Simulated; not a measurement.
## The 1T-TaO2 monolayer between two gates

Wanted: Fermi level and gate voltage of the 1T-TaO2 monolayer as it is charged.

Main program and level: unnamed code; plane-wave DFT, LDA, built-in PAW, in the first sound run; inputs show where later runs differ.

## (1) The starting structure

The cell holds 3 atoms: 2 O and 1 Ta. Its edges and angles: a = 3.184 Å, b = 3.184 Å, c = 35.953 Å, α = 90.0°, β = 90.0°, γ = 120.0°. Vacuum lies along c.

## (2) Relaxation

The starting cell is a guess, so the in-plane lattice and the atoms are relaxed first, with the slab cut off from its images along the normal.

File input.yaml:

```yaml
crystal:
  lattice:
    - [3.18449, 0.0, 0.0]
    - [-1.592245, 2.7578492381, 0.0]
    - [0.0, 0.0, 35.9525696572]
  atoms:
    - { symbol: O, position: [0.6666666667, 0.3333333333, 0.4658915944] }
    - { symbol: Ta, position: [0.0, 0.0, 0.5], spin: 1.0 }
    - { symbol: O, position: [0.3333333333, 0.6666666667, 0.5341084056] }
  periodic: [true, true, false]
magnetization:
  spin_polarized: true
kpoints:
  mp_grid: { grid: [12, 12, 1] }
hamiltonian:
  xc: lda
scf:
  occupations: { method: fermi_dirac, width: 0.05 }
  convergence: { dr2_threshold: 1.0e-09 }
relax:
  f_tol: 0.004
  max_steps: 90
  cell: {}
output:
  write_potential: true
  write_density: true
  volumetric_format: npy
```

Run with:

```bash
$ dft run input.yaml --threads 8 --pin off --max-ram 12288MiB --backend cpu --events-out ev --progress --plain --runs-dir out
```

Numbers of over 12 decimals in the logs are rounded to 6 here.

What it wrote:

```text
Warning: relax.cell: scf.convergence.dr2_threshold = 1e-9 eV is looser than the 1.93465395373e-10 eV advised for a relaxation that steers and ends on the stress (1e-10 eV for each atom of the cell: 3, times the square of relax.cell.stress_2d_tol = 0.05 N/m over 12.5 Å (the atoms' height at the walk's start and 5 Å past either face), 4.015e-2 GPa, over a crystal's default 0.05). What an SCF threshold leaves in a stress goes as its square root, and in the free energy as the threshold itself, and one threshold admits the most on a small cell: [figures from the program's tests cut] Set scf.convergence.dr2_threshold to 1.93465395373e-10 eV or tighter. [rest of the remark cut]
Engine: dft, aarch64-unknown-linux-gnu
Pseudopotentials: kind: paw
Pseudopotential: O, paw, valence charge 6, recommended cutoff 420 eV (normal), O.paw
Pseudopotential: Ta, paw, valence charge 13, recommended cutoff 420 eV (normal), Ta.paw
Functional definition: SPW92
  exchange = slater_x
  correlation = pw_c
Crystal: 3 atoms, lattice volume = 315.748 Å³
Basis set: ecut = 420 eV, 6229 PW (Γ)
Bands: 17, of which v1, the nominal top of the filled ones, is band 13 counted from 1 (12 counted from 0)
Symmetry: 12 space group operations
Space group: P-3m1 (ITA 164), of the structure as read, at distance tolerance 6.8e-5 Å
Magnetic group: BNS 164.85 (UNI 1315), of the structure as read, at distance tolerance 6.8e-5 Å
k-points: 19 of 144
Non-local potential: O, projectors of the file, l = 0: 2, l = 1: 2, l = 2: 1
Non-local potential: Ta, projectors of the file, l = 0: 3, l = 1: 2, l = 2: 2, l = 3: 1
PAW form: soft (Blöchl's): semilocal exchange-correlation on the pseudo side does not see the compensation charge
PAW frozen core: O, regenerated for the run's functional, and the local potential with it (the file was generated under x = pbe(κ = 0.804, μ = 0.219515), c = pbe(β = 0.066725))
PAW frozen core: Ta, regenerated for the run's functional, and the local potential with it (the file was generated under x = pbe(κ = 0.804, μ = 0.219515), c = pbe(β = 0.066725))
PAW one-centre angular grid: O, 110 points (default); XC on 64 Gauss nodes
PAW one-centre angular grid: Ta, 590 points (default); XC on 64 Gauss nodes
Initial density: superposition of atomic densities (neutral atoms: chi_scale 0, normalization atom)
Starting moments: Σ|m| = 1 μB on 1 of 3 sites
Initial wavefunctions: pseudopotential atomic-orbital guess
Functional: x = slater, c = lda
SCF iter   1: F=—  HF=-10796.288386 eV  |F-HF|=—  |Δ(HF+E_count)|=         —  Δρ=2.74e-2 (↑2.74e-2 ↓2.52e-2)  dr2=1.12e1  dr2_m=4.09e-2  M=0.543 μB ∫|m|=0.560 μB  β_m=0.30  ethr=3.10e-3  ⟨swp⟩=12.0  Hψ=5251  notcnv=0
Mixer restart at iter 1: flushing history
preconditioner: auto → LDOS  [metal: Δε(μ)=0.074 eV  Ē_g=12.033 eV  σ=0.050 eV  W_gap=0.35  n_scr=20 (ndim 8)  ℏωp=8.6 eV  f_vac=0.834  D(μ)=1.13/eV (n_scr^D=8)]
spin=Collinear: LDOS preconditioning applied to the charge; magnetization (m = ρ↑ − ρ↓) channel mixes plain (no charge-response kernel on spin).
SCF iter   2: F=—  HF=-10794.542800 eV  |F-HF|=—  |Δ(HF+E_count)|=    1.75e0  Δρ=1.46e-2 (↑1.46e-2 ↓1.28e-2)  dr2=3.29e0  dr2_m=2.16e-2  M=0.502 μB ∫|m|=0.521 μB  β_m=0.46  ethr=3.10e-3  ⟨swp⟩=4.1  Hψ=1838  notcnv=0  defer=1
SCF iter   3: F=—  HF=-10793.917364 eV  |F-HF|=—  |Δ(HF+E_count)|=   6.25e-1  Δρ=3.89e-3 (↑3.89e-3 ↓3.58e-3)  dr2=6.29e-2  dr2_m=5.01e-3  M=0.402 μB ∫|m|=0.420 μB  β_m=0.60  ethr=3.10e-3  ⟨swp⟩=4.4  Hψ=1747  notcnv=0  defer=3
SCF iter   4: F=—  HF=-10793.949640 eV  |F-HF|=—  |Δ(HF+E_count)|=         —  Δρ=2.86e-3 (↑2.86e-3 ↓2.16e-3)  dr2=7.19e-3  dr2_m=1.68e-2  M=0.132 μB ∫|m|=0.141 μB  β_m=0.60  ethr=2.51e-4  ⟨swp⟩=4.2  Hψ=1851  notcnv=0
SCF iter   5: F=—  HF=-10793.946807 eV  |F-HF|=—  |Δ(HF+E_count)|=   2.83e-3  Δρ=1.31e-3 (↑1.31e-3 ↓1.28e-3)  dr2=1.31e-4  dr2_m=4.78e-3  M=0.083 μB ∫|m|=0.088 μB  β_m=0.80  ethr=2.88e-5  ⟨swp⟩=3.2  Hψ=1409  notcnv=0
SCF iter   6: F=—  HF=-10793.946289 eV  |F-HF|=—  |Δ(HF+E_count)|=   5.18e-4  Δρ=2.23e-4 (↑1.87e-4 ↓2.23e-4)  dr2=6.04e-5  dr2_m=1.07e-4  M=0.016 μB ∫|m|=0.016 μB  β_m=0.80  ethr=5.24e-7  ⟨swp⟩=4.7  Hψ=1903  notcnv=0
SCF iter   7: F=—  HF=-10793.946292 eV  |F-HF|=—  |Δ(HF+E_count)|=   2.49e-6  Δρ=5.13e-5 (↑4.10e-5 ↓5.13e-5)  dr2=3.81e-6  dr2_m=5.28e-6  M=0.004 μB ∫|m|=0.004 μB  β_m=0.90  ethr=2.42e-7  ⟨swp⟩=3.2  Hψ=1336  notcnv=0
SCF iter   8: F=—  HF=-10793.946299 eV  |F-HF|=—  |Δ(HF+E_count)|=   6.95e-6  Δρ=8.06e-6 (↑3.10e-6 ↓8.06e-6)  dr2=2.09e-7  dr2_m=6.03e-8  M=0.000 μB ∫|m|=0.000 μB  β_m=0.95  ethr=1.52e-8  ⟨swp⟩=3.7  Hψ=1554  notcnv=0
SCF iter   9: F=—  HF=-10793.946299 eV  |F-HF|=—  |Δ(HF+E_count)|=   9.12e-8  Δρ=1.85e-6 (↑1.85e-6 ↓1.40e-6)  dr2=1.15e-8  dr2_m=4.55e-9  M=-0.000 μB ∫|m|=0.000 μB  β_m=0.97  ethr=8.37e-10  ⟨swp⟩=3.7  Hψ=1449  notcnv=0
SCF iter  10: F=—  HF=-10793.946299 eV  |F-HF|=—  |Δ(HF+E_count)|=   4.37e-9  Δρ=6.67e-7 (↑6.67e-7 ↓6.47e-7)  dr2=3.92e-9  dr2_m=3.90e-10  M=0.000 μB ∫|m|=0.000 μB  β_m=0.87  ethr=4.61e-11  ⟨swp⟩=3.2  Hψ=1373  notcnv=0
SCF iter  11: F=—  HF=-10793.946299 eV  |F-HF|=—  |Δ(HF+E_count)|=  7.71e-10  Δρ=8.66e-8 (↑8.66e-8 ↓8.10e-8)  dr2=2.83e-11  dr2_m=7.92e-12  M=0.000 μB ∫|m|=0.000 μB  β_m=0.94  ethr=1.57e-11  ⟨swp⟩=3.4  Hψ=1408  notcnv=0
SCF iter  12: F=-10793.946299 eV  HF=-10793.946299 eV  |F-HF|=2.55e-11  |Δ(HF+E_count)|=  2.91e-11  Δρ=1.71e-8 (↑1.42e-8 ↓1.71e-8)  dr2=3.90e-13  dr2_m=5.80e-13  M=0.000 μB ∫|m|=0.000 μB  ethr=1.00e-12  ⟨swp⟩=8.3  Hψ=4434  notcnv=0
WARN: the starting moments were not kept: the SCF closed with an absolute magnetisation of 2.8e-6 μB, where they sum to 1 μB in size (1 site). That is at most 0.1 of that sum. Measured as dr2_m measures the in/out step, that magnetisation stands 1.4e-12 eV from none, at or under the dr2_threshold of 1.0e-9 eV: it is no larger than a step whose dr2_m would equal this threshold. The system may hold no moment; this SCF  [...]
SCF 1 converged in 12 iterations: F = -10793.946299 eV  dr2 = 3.90e-13
  greatest PAW one-centre occupation: 1.000 electrons in one spin orbital (limit 2), on the Ta atom at site 1 (counted from 0), in its partial waves of l = 0
relax step   1: F+E_penalty+E_count = -10793.94629891 eV  Δ(F+E_penalty+E_count) = +0.000e0 eV  max|allowed force component| = 3.405e0 eV/Å  Δτ_max = 0.0000 Å  P = -18.850 N/m  Ω = 315.748 Å³  fix = [c, alpha, beta]  reactions: c +0.000 N/m  (12 SCF iters, accepted)
Crystal: 3 atoms, lattice volume = 305.165 Å³
Basis set: ecut = 420 eV, 5917 PW (Γ)
Initial density: handed on by an earlier stage of this run
[...]
relax step   4: F+E_penalty+E_count = -10795.13354761 eV  Δ(F+E_penalty+E_count) = -1.237e-2 eV  max|allowed force component| = 1.174e-1 eV/Å  Δτ_max = 0.0366 Å  P = -0.104 N/m  Ω = 279.093 Å³  energy of the carried Pulay correction = +2.709e-2 eV  fix = [c, alpha, beta]  reactions: c -0.000 N/m  (8 SCF iters, accepted)
[...]
relax step   5: F+E_penalty+E_count = -10795.13368244 eV  Δ(F+E_penalty+E_count) = -1.348e-4 eV  max|allowed force component| = 8.325e-5 eV/Å  Δτ_max = 0.0087 Å  P = -0.034 N/m  Ω = 280.076 Å³  energy of the carried Pulay correction = +2.632e-2 eV  fix = [c, alpha, beta]  reactions: c -0.000 N/m  (7 SCF iters, accepted)
[...]
relax step   6: F+E_penalty+E_count = -10795.12059758 eV  Δ(F+E_penalty+E_count) = +1.308e-2 eV  max|allowed force component| = 2.105e-3 eV/Å  Δτ_max = 0.0000 Å  P = -0.409 N/m  Ω = 280.076 Å³  fix = [c, alpha, beta]  reactions: c -0.000 N/m  stress off target by 4.09e-1 N/m on what of the cell is left free  SCF on the basis re-selected at this cell (its energy is not comparable with the rows above)  (6 SCF iters)
[...]
relax step   7: F+E_penalty+E_count = -10795.12156073 eV  Δ(F+E_penalty+E_count) = -9.632e-4 eV  max|allowed force component| = 6.803e-3 eV/Å  Δτ_max = 0.0027 Å  P = -0.137 N/m  Ω = 279.263 Å³  energy of the carried Pulay correction = +6.018e-4 eV  fix = [c, alpha, beta]  reactions: c -0.000 N/m  (7 SCF iters, accepted)
[...]
relax step   8: F+E_penalty+E_count = -10795.12181953 eV  Δ(F+E_penalty+E_count) = -2.588e-4 eV  max|allowed force component| = 6.184e-4 eV/Å  Δτ_max = 0.0006 Å  P = -0.005 N/m  Ω = 278.957 Å³  energy of the carried Pulay correction = +8.275e-4 eV  fix = [c, alpha, beta]  reactions: c -0.000 N/m  (7 SCF iters, accepted)
iter 1 solved again at ethr=2.29e-7 eV; its pass at ethr=3.10e-3 eV (dr2=5.72e-5 eV) is discarded
SCF iter   1: F=—  HF=-10795.120911 eV  |F-HF|=—  |Δ(HF+E_count)|=         —  Δρ=7.75e-6 (↑7.75e-6 ↓7.74e-6)  dr2=1.02e-7  dr2_m=1.14e-12  M=0.000 μB ∫|m|=0.000 μB  β_m=0.65  ethr=2.29e-7  ⟨swp⟩=6.8  Hψ=9444  notcnv=0
preconditioner: auto → LDOS  [metal: Δε(μ)=0.085 eV  Ē_g=12.358 eV  σ=0.050 eV  W_gap=0.40  n_scr=18 (ndim 8)  ℏωp=9.2 eV  f_vac=0.850  D(μ)=2.43/eV (n_scr^D=14)]
spin=Collinear: LDOS preconditioning applied to the charge; magnetization (m = ρ↑ − ρ↓) channel mixes plain (no charge-response kernel on spin).
SCF iter   2: F=—  HF=-10795.121041 eV  |F-HF|=—  |Δ(HF+E_count)|=   1.30e-4  Δρ=2.42e-6 (↑2.42e-6 ↓2.42e-6)  dr2=1.41e-8  dr2_m=3.21e-13  M=0.000 μB ∫|m|=0.000 μB  β_m=0.54  ethr=4.10e-10  ⟨swp⟩=4.3  Hψ=1865  notcnv=0
SCF iter   3: F=—  HF=-10795.121041 eV  |F-HF|=—  |Δ(HF+E_count)|=   5.43e-9  Δρ=1.08e-6 (↑1.08e-6 ↓1.08e-6)  dr2=2.56e-9  dr2_m=1.30e-13  M=0.000 μB ∫|m|=0.000 μB  β_m=0.72  ethr=5.64e-11  ⟨swp⟩=3.2  Hψ=1186  notcnv=0
SCF iter   4: F=-10795.121041 eV  HF=-10795.121041 eV  |F-HF|=2.24e-10  |Δ(HF+E_count)|=  5.35e-10  Δρ=1.11e-7 (↑1.09e-7 ↓1.11e-7)  dr2=1.12e-10  dr2_m=1.76e-14  M=0.000 μB ∫|m|=0.000 μB  ethr=4.00e-12  ⟨swp⟩=16.6  Hψ=6583  notcnv=0
the starting moments were not kept: the SCF closed with an absolute magnetisation of 4.0e-7 μB, where they sum to 1 μB in size (1 site). That is at most 0.1 of that sum. Measured as dr2_m measures the in/out step, that magnetisation stands 3.0e-14 eV from none, at or under the dr2_threshold of 1.0e-9 eV: it is no larger than a step whose dr2_m would equal this threshold.
SCF 9 converged in 4 iterations: F = -10795.121041 eV  dr2 = 1.12e-10
relax step   9: F+E_penalty+E_count = -10795.12104124 eV  Δ(F+E_penalty+E_count) = +7.783e-4 eV  max|allowed force component| = 7.641e-4 eV/Å  Δτ_max = 0.0000 Å  P = -0.019 N/m  Ω = 278.957 Å³  fix = [c, alpha, beta]  reactions: c -0.000 N/m  stress off target by 1.91e-2 N/m on what of the cell is left free  SCF on the basis re-selected at this cell (its energy is not comparable with the rows above)  (4 SCF iters)
basis re-selected at this cell: Δ(F+E_penalty+E_count) = +7.783e-4 eV, ΔP = -0.014 N/m vs the last step (what re-selecting the basis moved, of the pressure what is left beyond the Pulay correction that the steps carried, after the strain that the cell walked since its last selection, with what the two solves' SCF thresholds leave and, on support functions, any second-order correction that the steps lacked; it is no m [...]
WARN: The output density's exchange-correlation potential varies sharply where the density is thin. Do not read a vacuum level from v_tot or v_xc, or from such a field of the output density. On a cell that repeats whose density bears no net charge and no dipole along the vacuum's axis use v_es (v_loc + v_h of the components); under efield.dipole_correction with no amplitude use v_es + v_field, which holds any externa [...]
SCF converged after 4 iterations
Magnetization: 0.0000 μB (12.5000 up, 12.5000 down)
Absolute magnetization: 0.0000 μB (∫|ρ↑−ρ↓|, with the PAW one-centre terms)
Spin contamination: 0.0000 ħ² per cell (⟨S²⟩ above its minimum at these occupations)
Per-site moments (μB) at R_I (Å): [(3.704393364676163e-8, 0.845982), (1.4317754914605677e-7, 0.845982), (3.704393368750892e-8, 0.845982)]
Free energy (F): -10795.121041 eV
Harris-Foulkes:  -10795.121041 eV  (|F-HF|=2.24e-10)
Internal energy: -10795.101678 eV  (E = F + TS)
E sigma→0 (E₀):  -10795.111360 eV
Entropy (-TS):   -0.019363 eV (-6.454 meV/atom)
Fermi energy:    -5.358768 eV
--- Per-component energies (eV) ---
  E_band       = -646.286183
  E_kinetic    = 715.806162
  E_local      = -59223.993457  (includes V_loc(G=0)·N_el)
  E_nonlocal   = 120.046961
  E_hartree    = 29161.872378
  E_xc         = -361.477842
  E_vxc        = -390.010107  (∫ρ·V_xc dr)
  E_paw        = -8443.404382  (= ΣΔE_a)
  E_vpaw       = -191.885425  (= ΣTr[D̂ρ^β])
  E_aug_tail   = 0.005189  (compensation charges beyond the density's cutoff)
  E_ewald      = 27235.590567
  E_core_change = 0.452746  (= ΣΔE_core)
  E_smearing   = -0.019363  (= −TS)
  E_closure    = 0.000000  (closes the sum)
  Σ components = -10795.121041   (vs F -10795.121041, Δ=0.00e0)
--- Forces (eV/Å), atoms counted from 1 ---
  atom   1  O      0.00000000     0.00000000     0.00076406
  atom   2  Ta     0.00000000     0.00000000     0.00000000
  atom   3  O      0.00000000    -0.00000000    -0.00076406
  max |Σ_I F_I| component: 0.00e0 eV/Å
--- 2D stress c σ (N/m, compression-positive) ---
       -0.019126      -0.000000      -0.000000
       -0.000000      -0.019126       0.000000
       -0.000000       0.000000      -0.000000
  P = ½ c Tr σ = -0.0191 N/m
--- Band table (eV; the first three rows and the last of 38) ---
  k-point 0 ↑: bands = [... 9 lower, -10.1004, -9.4951, -9.4951, -5.2177, -5.2177, -3.5877, -2.3817, -0.4853]
  k-point 1 ↑: bands = [... 9 lower, -9.9799, -9.8568, -9.6404, -5.2586, -5.0026, -3.5724, -2.0728, -0.6970]
  k-point 2 ↑: bands = [... 9 lower, -10.8396, -9.9486, -9.6033, -5.4091, -4.4735, -3.5230, -1.4580, -0.8047]
  k-point 18 ↓: bands = [... 9 lower, -10.9068, -10.9068, -10.2301, -4.4062, -3.7975, -3.7975, 0.7829, 0.7829]
  the weakly bound empty levels are not read free of the cell's end (no_gap_told)
--- Relaxed structure (7 steps of the walk, 7 accepted, 2 SCFs on fresh bases) ---
  F+E_penalty+E_count = -10795.12104124 eV   max|allowed force component| = 7.641e-4 eV/Å   (the final SCF, on the basis selected at the relaxed cell)
  cell:  # Å, volume = 278.9572 Å³
    - [2.993219, 0, 0]
    - [-1.496609, 2.592204, 0]
    - [0, 0, 35.9525696572]
  atoms:
    - { symbol: O, position: [0.666667, 0.333333, 0.469283] }
    - { symbol: Ta, position: [0, 0, 0.5] }
    - { symbol: O, position: [0.333333, 0.666667, 0.530717] }
```

Elapsed: 20 s, on 8 threads of Arm Neoverse V2, shared host; peak memory 0.77 GiB; 2.3 min of CPU time.

Step by step:

```tsv
step	energy less that of the first step (eV)	largest force component (eV/Å)	volume (Å³)
1	0.0000	3.4048	315.75
2	-1.0037	0.1609	305.17
3	-1.1749	0.4434	282.13
4	-1.1872	0.1174	279.09
5	-1.1874	0.0001	280.08
6*	-1.1743	0.0021	280.08
7	-1.1753	0.0068	279.26
8	-1.1755	0.0006	278.96
9*	-1.1747	0.0008	278.96
```

Relaxation steps marked * repeat the geometry before them on a plane-wave basis chosen anew for their cell, so energy and pressure can jump there.

The run keeps the 12 symmetry operations that it works with, so distortions that break them were not tested.

```tsv
cell as run	before	after	change
a (Å)	3.184	2.993	-6.0 %
b (Å)	3.184	2.993	-6.0 %
```

The atoms that moved most (Å, along periodic axes as changes of fractional coordinates times the final cell, across vacuum about the mean position):

```tsv
atom	dx	dy	dz	length
O3	0.000	0.000	-0.122	0.122
O1	0.000	0.000	0.122	0.122
```

Final coordinates:

```xyz
3
Lattice="2.9932 0.0000 0.0000 -1.4966 2.5922 0.0000 0.0000 0.0000 35.9526" Properties=species:S:1:pos:R:3
O     1.4966    0.8641   16.8719
Ta    0.0000    0.0000   17.9763
O     0.0000    1.7281   19.0806
```

This step gave:

| Quantity | Value |
| --- | --- |
| energy at zero smearing | -10795.1114 eV |

The lattice constant a goes from 3.184 to 2.993 Å.

(Part 1 of 3 ends here.)

[Logs are printed without paths, hosts, clocks, repeated set-up lines and the standing remarks that a program may print on its own settings, such as how far it seeks lower states.]

[Hosts, paths, dates, database ids (printed as entryN), source tags and the programs' standing remarks are cut or masked in the printed files.]

[Maps of the electrostatic potential energy from the program leave out the sawtooth potential of an applied field or a dipole correction, so their vacuum need not be flat; planar profiles and work functions include it.]
